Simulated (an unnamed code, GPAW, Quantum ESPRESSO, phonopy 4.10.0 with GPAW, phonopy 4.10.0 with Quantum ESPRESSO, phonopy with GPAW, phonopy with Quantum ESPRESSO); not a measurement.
# KMgI3 (Pm-3m): frozen phonons in the unit cell

Is this structure of KMgI3 (Pm-3m) stable at the zone centre, and do the programs agree?

Calculated with the unnamed code; DFT PBE, scalar-relativistic, plane waves, PAW (first level).

This is a report of a sequence of runs, with most program output left out.

The structure was built from a prototype and need not be the compound's stable phase.

## (1) Starting point

It takes space group Pm-3m (No. 221, cubic). Conventional cell: a = 5.665 Å, b = 5.665 Å, c = 5.665 Å, α = 90.00°, β = 90.00°, γ = 90.00°. Nearest to K lie 12 I at 4.01 Å. Nearest to Mg lie 6 I at 2.83 Å. Nearest to I lie 2 Mg at 2.83 Å and 4 K at 4.01 Å. Farther neighbours and most contacts between anions are not listed.

## (2) A first look

A cheap run with smearing and empty bands tells whether the crystal has a gap, which sets the smearing width and the k meshes later on.

The input, input.yaml:

```yaml
crystal:
  lattice:
    - [5.6648, 0.0, 0.0]
    - [0.0, 5.6648, 0.0]
    - [0.0, 0.0, 5.6648]
  atoms:
    - { symbol: K, position: [0.0, 0.0, 0.0] }
    - { symbol: Mg, position: [0.5, 0.5, 0.5] }
    - { symbol: I, position: [0.5, 0.5, 0.0] }
    - { symbol: I, position: [0.5, 0.0, 0.5] }
    - { symbol: I, position: [0.0, 0.5, 0.5] }
kpoints:
  mp_grid: { grid: [4, 4, 4] }
hamiltonian:
  xc: pbe
scf:
  occupations: { method: gaussian, width: 0.1 }
output:
  forces: true
  stress: true
  eigenvalues: true
```

On the command line:

```console
> dft run input.yaml --threads 2 --pin off --max-ram 5120MiB --backend cpu --events-out ev --progress --plain --runs-dir out
```

It took 2 s on 2 threads of Arm Neoverse V2, shared host; peak memory 0.43 GiB.

Worked out from the results:

```yaml
pressure: 2.338 GPa
gap_on_the_k_mesh: 1.334 eV
volume_per_atom: 36.36 Å³
```

A gap of 1.3 eV opens on this mesh, so the crystal is taken as an insulator; the start stands at 2.3 GPa.

## (3) Relaxation

Harmonic phonons need atoms free of forces, and the cell at zero pressure is wanted, so the reference level first brings cell and atoms to rest.

input.yaml, the sections that differ from step 2:

```yaml
scf:
  occupations: { method: gaussian, width: 0.02 }
output:
  forces: true
  stress: true
  eigenvalues: true
  write_density: true
  write_potential: true
  elf: true
  volumetric_format: npy
relax:
  adjacent_minimum: "off"
  f_tol: 0.005
  max_steps: 80
  cell: { stress_tol: 0.05 }
# crystal, kpoints, hamiltonian: as in step 2
```

Run time: 13 s. Hardware: 2 threads; peak memory 0.47 GiB; 24 s of CPU time.

Relaxation path:

| step | energy less that of the first step (eV) | largest force component (eV/Å) | pressure (GPa) | volume (Å³) |
| --- | --- | --- | --- | --- |
| 1 | 0.0000 | 0.0000 | 2.34 | 181.78 |
| 2 | -0.1063 | 0.0000 | 0.81 | 192.95 |
| 3 | -0.1243 | 0.0000 | 0.12 | 199.47 |
| 4 | -0.1247 | 0.0000 | 0.01 | 200.61 |
| 5* | -0.1257 | 0.0000 | 0.00 | 200.61 |

Relaxation steps marked * repeat the geometry before them on a plane-wave basis chosen anew for their cell, so energy and pressure can jump there.

The run keeps the 48 symmetry operations that it works with, so distortions that break them were not tested.

| conventional cell, symmetrised | before | after | change |
| --- | --- | --- | --- |
| a (Å) | 5.665 | 5.854 | +3.3 % |
| b (Å) | 5.665 | 5.854 | +3.3 % |
| c (Å) | 5.665 | 5.854 | +3.3 % |
| volume (Å³/atom) | 36.36 | 40.12 | +10.4 % |

The relaxed structure:

```xyz
5
Lattice="5.8540 0.0000 0.0000 0.0000 5.8540 0.0000 0.0000 0.0000 5.8540" Properties=species:S:1:pos:R:3 pbc="T T T"
K     0.0000    0.0000    0.0000
Mg    2.9270    2.9270    2.9270
I     2.9270    2.9270    0.0000
I     2.9270    0.0000    2.9270
I     0.0000    2.9270    2.9270
```

Numbers from this step:

| Item | Value |
| --- | --- |
| pressure | 0.003833 GPa |
| gap on the k-mesh | 1.192 eV |
| volume per atom | 40.12 Å³ |

## (4) Relaxation

The search is taken up again from its last cell.

input.yaml, as its differences from that of step 3:

```diff
@@ -2,5 +2,5 @@
   lattice:
-    - [5.6648, 0.0, 0.0]
-    - [0.0, 5.6648, 0.0]
-    - [0.0, 0.0, 5.6648]
+    - [5.8539717939, 0.0, 0.0]
+    - [0.0, 5.8539717939, 0.0]
+    - [0.0, 0.0, 5.8539717939]
   atoms:
```

Run time: 6 s. Hardware: 2 threads; peak memory 0.47 GiB; 11 s of CPU time.

Little changed from the start: no atom moved by 0.005 Å and no cell edge by 0.1 %.

## (5) Tight relaxation

Linear response wants forces and stress near zero, so the relaxation is tightened. Mesh or smearing change with it, which can move the cell a little.

input.yaml, the sections that differ from step 4:

```yaml
scf:
  occupations: { method: fixed }
output:
  forces: true
  stress: true
  eigenvalues: true
relax:
  adjacent_minimum: "off"
  f_tol: 0.001
  max_steps: 60
  cell: { stress_tol: 0.01 }
# crystal, kpoints, hamiltonian: as in step 4
```

Elapsed: 5.2 s, on 2 threads; peak memory 0.46 GiB; 10 s of CPU time.

Little changed from the start: no atom moved by 0.005 Å and no cell edge by 0.1 %.

The pressure is down to 0.004 GPa, small enough for phonons.

## (6) Linear response in the unnamed code

Linear response needs no supercell and no finite shift, so it serves as the reference. The response to a field is asked too, for the Born charges and infrared strengths.

input.yaml, as its differences from that of step 5:

```diff
@@ -18,9 +18,6 @@
 output:
-  forces: true
-  stress: true
   eigenvalues: true
-relax:
-  adjacent_minimum: "off"
-  f_tol: 0.001
-  max_steps: 60
-  cell: { stress_tol: 0.01 }
+phonons:
+  method: dfpt
+  dielectric: true
+  rigid_motions: translations
```

Wall time 93 s (2 threads); peak memory 1.3 GiB; 3.1 min of CPU time.

Numbers from this step:

| Quantity | Value |
| --- | --- |
| sum-rule residual before enforcement | 3.47e-4 eV/Å² |
| miss of the charge sum rule | 0.01505 e |
| estimated error of the dielectric tensor | 0.009597 |
| estimated error of the Born charges | 0.02626 e |
| highest optical zone-centre mode (no LO-TO term) | 141.6 cm⁻¹ |
| lowest optical zone-centre mode | -24.43 cm⁻¹ |
| mean high-frequency dielectric constant | 3.884 |
| largest Born charge in size (third of the trace) | 2.742 e |
| highest mode moved by the LO-TO term | 208.2 cm⁻¹ |

No LO-TO term; unit eigenvectors of the mass-weighted matrix. The modes at Γ (shares of kinetic energy by element, %) (negative means imaginary):

```csv
mode,frequency (cm⁻¹),symmetry,K %,Mg %,I %
1,-24.4,T1u,89,0,11
2,-24.4,T1u,89,0,11
3,-24.4,T1u,89,0,11
4,0.0,T1u,9,5,86
5,0.0,T1u,9,5,86
6,0.0,T1u,9,5,86
7,24.1,T2u,0,0,100
8,24.1,T2u,0,0,100
9,24.1,T2u,0,0,100
10,51.8,T1u,3,30,67
11,51.8,T1u,3,30,67
12,51.8,T1u,3,30,67
13,141.6,T1u,0,64,36
14,141.6,T1u,0,64,36
15,141.6,T1u,0,64,36
```

Displacements in mode 1 (-24.4 cm⁻¹), the largest set to 1:
```
K1   0.01  1.00  0.17
Mg2  0.00  0.04  0.01
I3   0.00 -0.14 -0.01
I4   0.00 -0.04 -0.02
I5   0.00 -0.14 -0.02
```

Displacements in mode 13 (141.6 cm⁻¹), the largest set to 1:
```
K1   0.00  0.01 -0.01
Mg2  0.00 -0.83  1.00
I3   0.00 -0.05 -0.32
I4   0.00  0.26  0.06
I5   0.00 -0.05  0.06
```

Transverse modes; imaginary modes left out. Infrared lines, with heights relative to the strongest:

```csv
position (cm⁻¹),label,"IR intensity ((D/Å)²/amu), degenerate modes summed, relative"
24,T2u,0.0
52,T1u,11
142,T1u,100
```

The lowest optical mode at Γ is imaginary, 24i cm⁻¹.

## (7) Forces on displaced atoms, GPAW PBE

At the zone centre all cells move alike, so single atoms of the unit cell are moved, by 0.02 Å along the few directions that symmetry leaves unlike. Plane waves don't move with the atoms and converge with the cutoff; the PAW setups add fixed atomic parts.

This step: DFT PBE, scalar-relativistic, plane waves, GPAW PAW setups (GPAW 26.7.0).

The input, forces.py:

```python
import os
import numpy as np
from ase.io import read, write
from gpaw import GPAW, PW, FermiDirac
from glob import glob
from ase.parallel import parprint, world

def calculator(label):
    return GPAW(mode=PW(600), xc='PBE', kpts={'size': (4, 4, 4), 'gamma': True}, occupations=FermiDirac(0.01),
                convergence={'forces': 1e-4, 'density': 1e-7}, maxiter=200, txt=label + '.txt')

forces = []
for name in sorted(glob('POSCAR-*')):
    atoms = read(name, format='vasp')
    atoms.calc = calculator(name.replace('POSCAR', 'disp'))
    forces.append(atoms.get_forces())
    parprint(name, 'energy', round(atoms.get_potential_energy(), 6), 'eV  largest force', round(float(abs(forces[-1]).max()), 5), 'eV/A', flush=True)
if world.rank == 0:
    np.save('forces.npy', np.array(forces))
```

The input, POSCAR:

```
K  Mg I 
 1.0000000000000000
     5.8539717939000004    0.0000000000000000    0.0000000000000000
     0.0000000000000000    5.8539717939000004    0.0000000000000000
     0.0000000000000000    0.0000000000000000    5.8539717939000004
 K   Mg  I  
   1   1   3
Direct
  0.0000000000000000  0.0000000000000000  0.0000000000000000
  0.4999999999999999  0.4999999999999999  0.4999999999999999
  0.4999999999999999  0.4999999999999999  0.0000000000000000
  0.4999999999999999  0.0000000000000000  0.4999999999999999
  0.0000000000000000  0.4999999999999999  0.4999999999999999
```

The input, displace.py:

```python
import phonopy
from phonopy.interface.calculator import read_crystal_structure, write_supercells_with_displacements

cell, info = read_crystal_structure('POSCAR', interface_mode='vasp')
ph = phonopy.Phonopy(cell, supercell_matrix=[1, 1, 1], primitive_matrix='P')
ph.generate_displacements(distance=0.02)
write_supercells_with_displacements('vasp', ph.supercell, ph.supercells_with_displacements)
ph.save('phonopy_disp.yaml')
print(len(ph.supercells_with_displacements), 'displaced supercells of', len(ph.supercell), 'atoms')
```

On the command line:

```console
> python displace.py
> mpirun -n 2 gpaw python forces.py
```

The largest force components lie between 0.0015 and 0.051 eV/Å; forces this small want a tight SCF.

## (8) From forces to phonons, GPAW PBE

Forces over shifts give the constants, symmetry fills in the rest, and the drift of the forces is removed so that the acoustic modes vanish at Γ.

The input, phonons.py:

```python
import numpy as np
import phonopy

ph = phonopy.load('phonopy_disp.yaml', produce_fc=False, is_nac=False)
f = np.load('forces.npy')
ph.forces = f - f.mean(axis=1, keepdims=True)
ph.produce_force_constants()
ph.symmetrize_force_constants()
ph.run_qpoints([[0, 0, 0]])
print('THz', np.round(ph.qpoints.frequencies[0], 3))
ph.set_irreps([0, 0, 0], degeneracy_tolerance=0.05)
ph.show_irreps()
```

On the command line:

```console
> python phonons.py
```

Numbers from this step:

| Item | Value |
| --- | --- |
| highest optical zone-centre mode (no LO-TO term) | 141.7 cm⁻¹ |
| lowest optical zone-centre mode | -24.86 cm⁻¹ |

No LO-TO term; unit eigenvectors of the mass-weighted matrix. The modes at Γ (shares of kinetic energy by element, %) (negative means imaginary):

```csv
mode,frequency (cm⁻¹),symmetry,K %,Mg %,I %
1,-24.9,T1u,88,0,11
2,-24.9,T1u,88,0,11
3,-24.9,T1u,88,0,11
4,0.0,T1u,9,5,86
5,0.0,T1u,9,5,86
6,0.0,T1u,9,5,86
7,23.8,T2u,0,0,100
8,23.8,T2u,0,0,100
9,23.8,T2u,0,0,100
10,51.4,T1u,3,31,67
11,51.4,T1u,3,31,67
12,51.4,T1u,3,31,67
13,141.7,T1u,0,64,36
14,141.7,T1u,0,64,36
15,141.7,T1u,0,64,36
```

The highest optical mode goes from 141.6 cm⁻¹ in the first level to 141.7 cm⁻¹ in the same cell.

## (9) The two compared: unnamed-code PBE and GPAW PBE 600

Modes are matched by rank at each shared wavevector, so modes of unlike symmetry can be paired where their order differs.

Worked out from the results:

```
root-mean-square difference : 0.33 cm⁻¹
largest difference          : 0.43 cm⁻¹
```

Mode numbers are those of the first run; the acoustic modes at Γ are left out. Frequencies side by side, by row:

```
q (reciprocal lattice)  mode  unnamed PBE (cm⁻¹)  GPAW PBE 600 (cm⁻¹)
                 0 0 0     1             -24.43               -24.86
                 0 0 0     2             -24.43               -24.86
                 0 0 0     3             -24.43               -24.86
                 0 0 0     7              24.08                 23.8
                 0 0 0     8              24.08                 23.8
                 0 0 0     9              24.08                 23.8
                 0 0 0    10              51.84                51.43
                 0 0 0    11              51.84                51.43
                 0 0 0    12              51.84                51.43
                 0 0 0    13              141.6                141.7
                 0 0 0    14              141.6                141.7
                 0 0 0    15              141.6                141.7
```

The largest difference on the solved modes is 0.43 cm⁻¹, 0.30 % of the first level's highest frequency.

## (10) Forces on displaced atoms, Quantum ESPRESSO PBE

Plane waves with SSSP efficiency potentials: the basis doesn't move with the atoms and converges with the cutoff.

This step: DFT PBE, scalar-relativistic, plane waves, SSSP efficiency pseudopotentials (Quantum ESPRESSO 7.5).

The input, forces.py:

```python
import os
import numpy as np
from ase.io import read, write
from ase.calculators.espresso import Espresso, EspressoProfile
from glob import glob

def calculator(label):
    return Espresso(profile=EspressoProfile(command='mpirun -n 2 pw.x -nk 2', pseudo_dir=os.path.abspath('pseudo')), directory=label,
                    pseudopotentials={'K': 'K.upf', 'Mg': 'Mg.upf', 'I': 'I.upf'}, kpts=(4, 4, 4),
                    input_data=dict(ecutwfc=60.0, ecutrho=480.0, occupations='smearing', smearing='gaussian', degauss=0.002, conv_thr=1e-10,
                                    mixing_beta=0.7, electron_maxstep=200, tprnfor=True, tstress=False))

forces = []
for name in sorted(glob('POSCAR-*')):
    atoms = read(name, format='vasp')
    atoms.calc = calculator(name.replace('POSCAR', 'disp'))
    forces.append(atoms.get_forces())
    print(name, 'energy', round(atoms.get_potential_energy(), 6), 'eV  largest force', round(float(abs(forces[-1]).max()), 5), 'eV/A', flush=True)
np.save('forces.npy', np.array(forces))
```

POSCAR is that of step 7.

displace.py is that of step 7.

On the command line:

```console
> python displace.py
> python forces.py
```

The largest force components lie between 0.0014 and 0.049 eV/Å; forces this small want a tight SCF.

## (11) Force constants by phonopy, Quantum ESPRESSO PBE

phonons.py is that of step 8.

On the command line:

```console
> python phonons.py
```

Numbers from this step:

| Item | Value |
| --- | --- |
| highest optical zone-centre mode (no LO-TO term) | 138.5 cm⁻¹ |
| lowest optical zone-centre mode | -23.83 cm⁻¹ |

No LO-TO term; unit eigenvectors of the mass-weighted matrix. Modes at Γ, with each element's share of the kinetic energy (negative means imaginary):

| mode | frequency (cm⁻¹) | symmetry | K % | Mg % | I % |
| --- | --- | --- | --- | --- | --- |
| 1 | -23.8 | T1u | 88 | 0 | 12 |
| 2 | -23.8 | T1u | 88 | 0 | 12 |
| 3 | -23.8 | T1u | 88 | 0 | 12 |
| 4 | 0.0 | T1u | 9 | 5 | 86 |
| 5 | 0.0 | T1u | 9 | 5 | 86 |
| 6 | 0.0 | T1u | 9 | 5 | 86 |
| 7 | 22.8 | T2u | 0 | 0 | 100 |
| 8 | 22.8 | T2u | 0 | 0 | 100 |
| 9 | 22.8 | T2u | 0 | 0 | 100 |
| 10 | 49.1 | T1u | 3 | 32 | 65 |
| 11 | 49.1 | T1u | 3 | 32 | 65 |
| 12 | 49.1 | T1u | 3 | 32 | 65 |
| 13 | 138.5 | T1u | 0 | 62 | 38 |
| 14 | 138.5 | T1u | 0 | 62 | 38 |
| 15 | 138.5 | T1u | 0 | 62 | 38 |

The highest optical mode goes from 142 cm⁻¹ in the first level to 139 cm⁻¹ in the same cell.

## (12) Side by side: unnamed-code PBE and Quantum ESPRESSO PBE SSSP efficiency 60

Numbers from this step:

```yaml
root_mean_square_difference: 2.18 cm⁻¹
largest_difference: 3.1 cm⁻¹
```

Optical modes, paired by symmetry label. Frequencies side by side, by row:

```csv
q (reciprocal lattice),mode,unnamed-code PBE (cm⁻¹),Quantum ESPRESSO PBE SSSP efficiency 60 (cm⁻¹)
0 0 0,1,-24.4,-23.8
0 0 0,2,-24.4,-23.8
0 0 0,3,-24.4,-23.8
0 0 0,7,24.1,22.8
0 0 0,8,24.1,22.8
0 0 0,9,24.1,22.8
0 0 0,10,51.8,49.1
0 0 0,11,51.8,49.1
0 0 0,12,51.8,49.1
0 0 0,13,141.6,138.5
0 0 0,14,141.6,138.5
0 0 0,15,141.6,138.5
```

The largest difference on the solved modes is 3.1 cm⁻¹, 2.2 % of the first level's highest frequency, on a mode that goes from 142 to 138 cm⁻¹.

## (13) All levels side by side

Results are set side by side.

Optical modes at the zone centre, no LO-TO term. Levels:

```csv
level,volume (Å³/atom),highest (cm⁻¹),median (cm⁻¹),lowest optical (cm⁻¹),imaginary modes,CPU time (s)
unnamed-code PBE,40.12,141.6,38,-24.4,3,183.2
GPAW PBE 600,40.12,141.7,37.6,-24.9,3,-
Quantum ESPRESSO PBE SSSP efficiency 60,40.12,138.5,35.9,-23.8,3,-
```

The highest mode spans 138.5 to 141.7 cm⁻¹ over the rows.

## (14) What came out

| Item | Value |
| --- | --- |
| space group after relaxation | Pm-3m |
| volume per atom | 40.1 Å³ |
| gap on the k-mesh | 1.19 eV |
| highest and lowest optical mode, unnamed-code PBE | 142 and -24 cm⁻¹ |
| highest and lowest optical mode, GPAW PBE 600 | 142 and -25 cm⁻¹ |
| highest and lowest optical mode, Quantum ESPRESSO PBE SSSP efficiency 60 | 138 and -24 cm⁻¹ |
| highest optical zone-centre mode (no LO-TO term) (first level) | 141.6 cm⁻¹ |

With unnamed-code PBE the optical modes of KMgI3 at the zone centre run from 24i to 142 cm⁻¹, so the structure is a saddle point at this level. Without the LO-TO term the highest polar mode is the transverse one. In the first level's cell, GPAW PBE 600 misses unnamed-code PBE by 0.23 %, and Quantum ESPRESSO PBE SSSP efficiency 60, the farthest of those kept, misses it by 1.5 % of its highest frequency (root mean square). GPAW PBE 600 and Quantum ESPRESSO PBE SSSP efficiency 60 stand 1.5 % apart by the same measure. The unnamed code's log warns that its response is not converged in the k mesh. Imaginary modes count as negative numbers here; near zero a small change of the force constants moves a frequency far, so these shares overstate differences in soft modes and another measure could rank the levels otherwise. Where modes are paired by rank, a crossing of modes can hide larger changes than these shares show. Run on this crystal but set aside and not shown: SIESTA PBE TZP (a grid too coarse for forces; it missed the first level by 18 % in the root mean square). Every level has imaginary modes at the zone centre, so this structure is a saddle point. No LO-TO term was added to the displaced-cell results, so polar modes near Γ lack their splitting. These are harmonic frequencies at zero temperature: anharmonic shifts and linewidths and thermal expansion are left out. Spin-orbit coupling is left out, which can matter for the heavy elements here. The unnamed code's log warns that force constants on this k mesh are to be taken as unconverged. The structure is a hypothetical one, built on a prototype.

[Host names and launcher messages were left out of these logs when they were recorded.]

[Logs are printed without paths, hosts, clocks, repeated set-up lines and the standing remarks that a program may print on its own settings, such as how far it seeks lower states.]

[Hosts, paths, dates, database ids (printed as entryN), source tags and the programs' standing remarks are cut or masked in the printed files.]
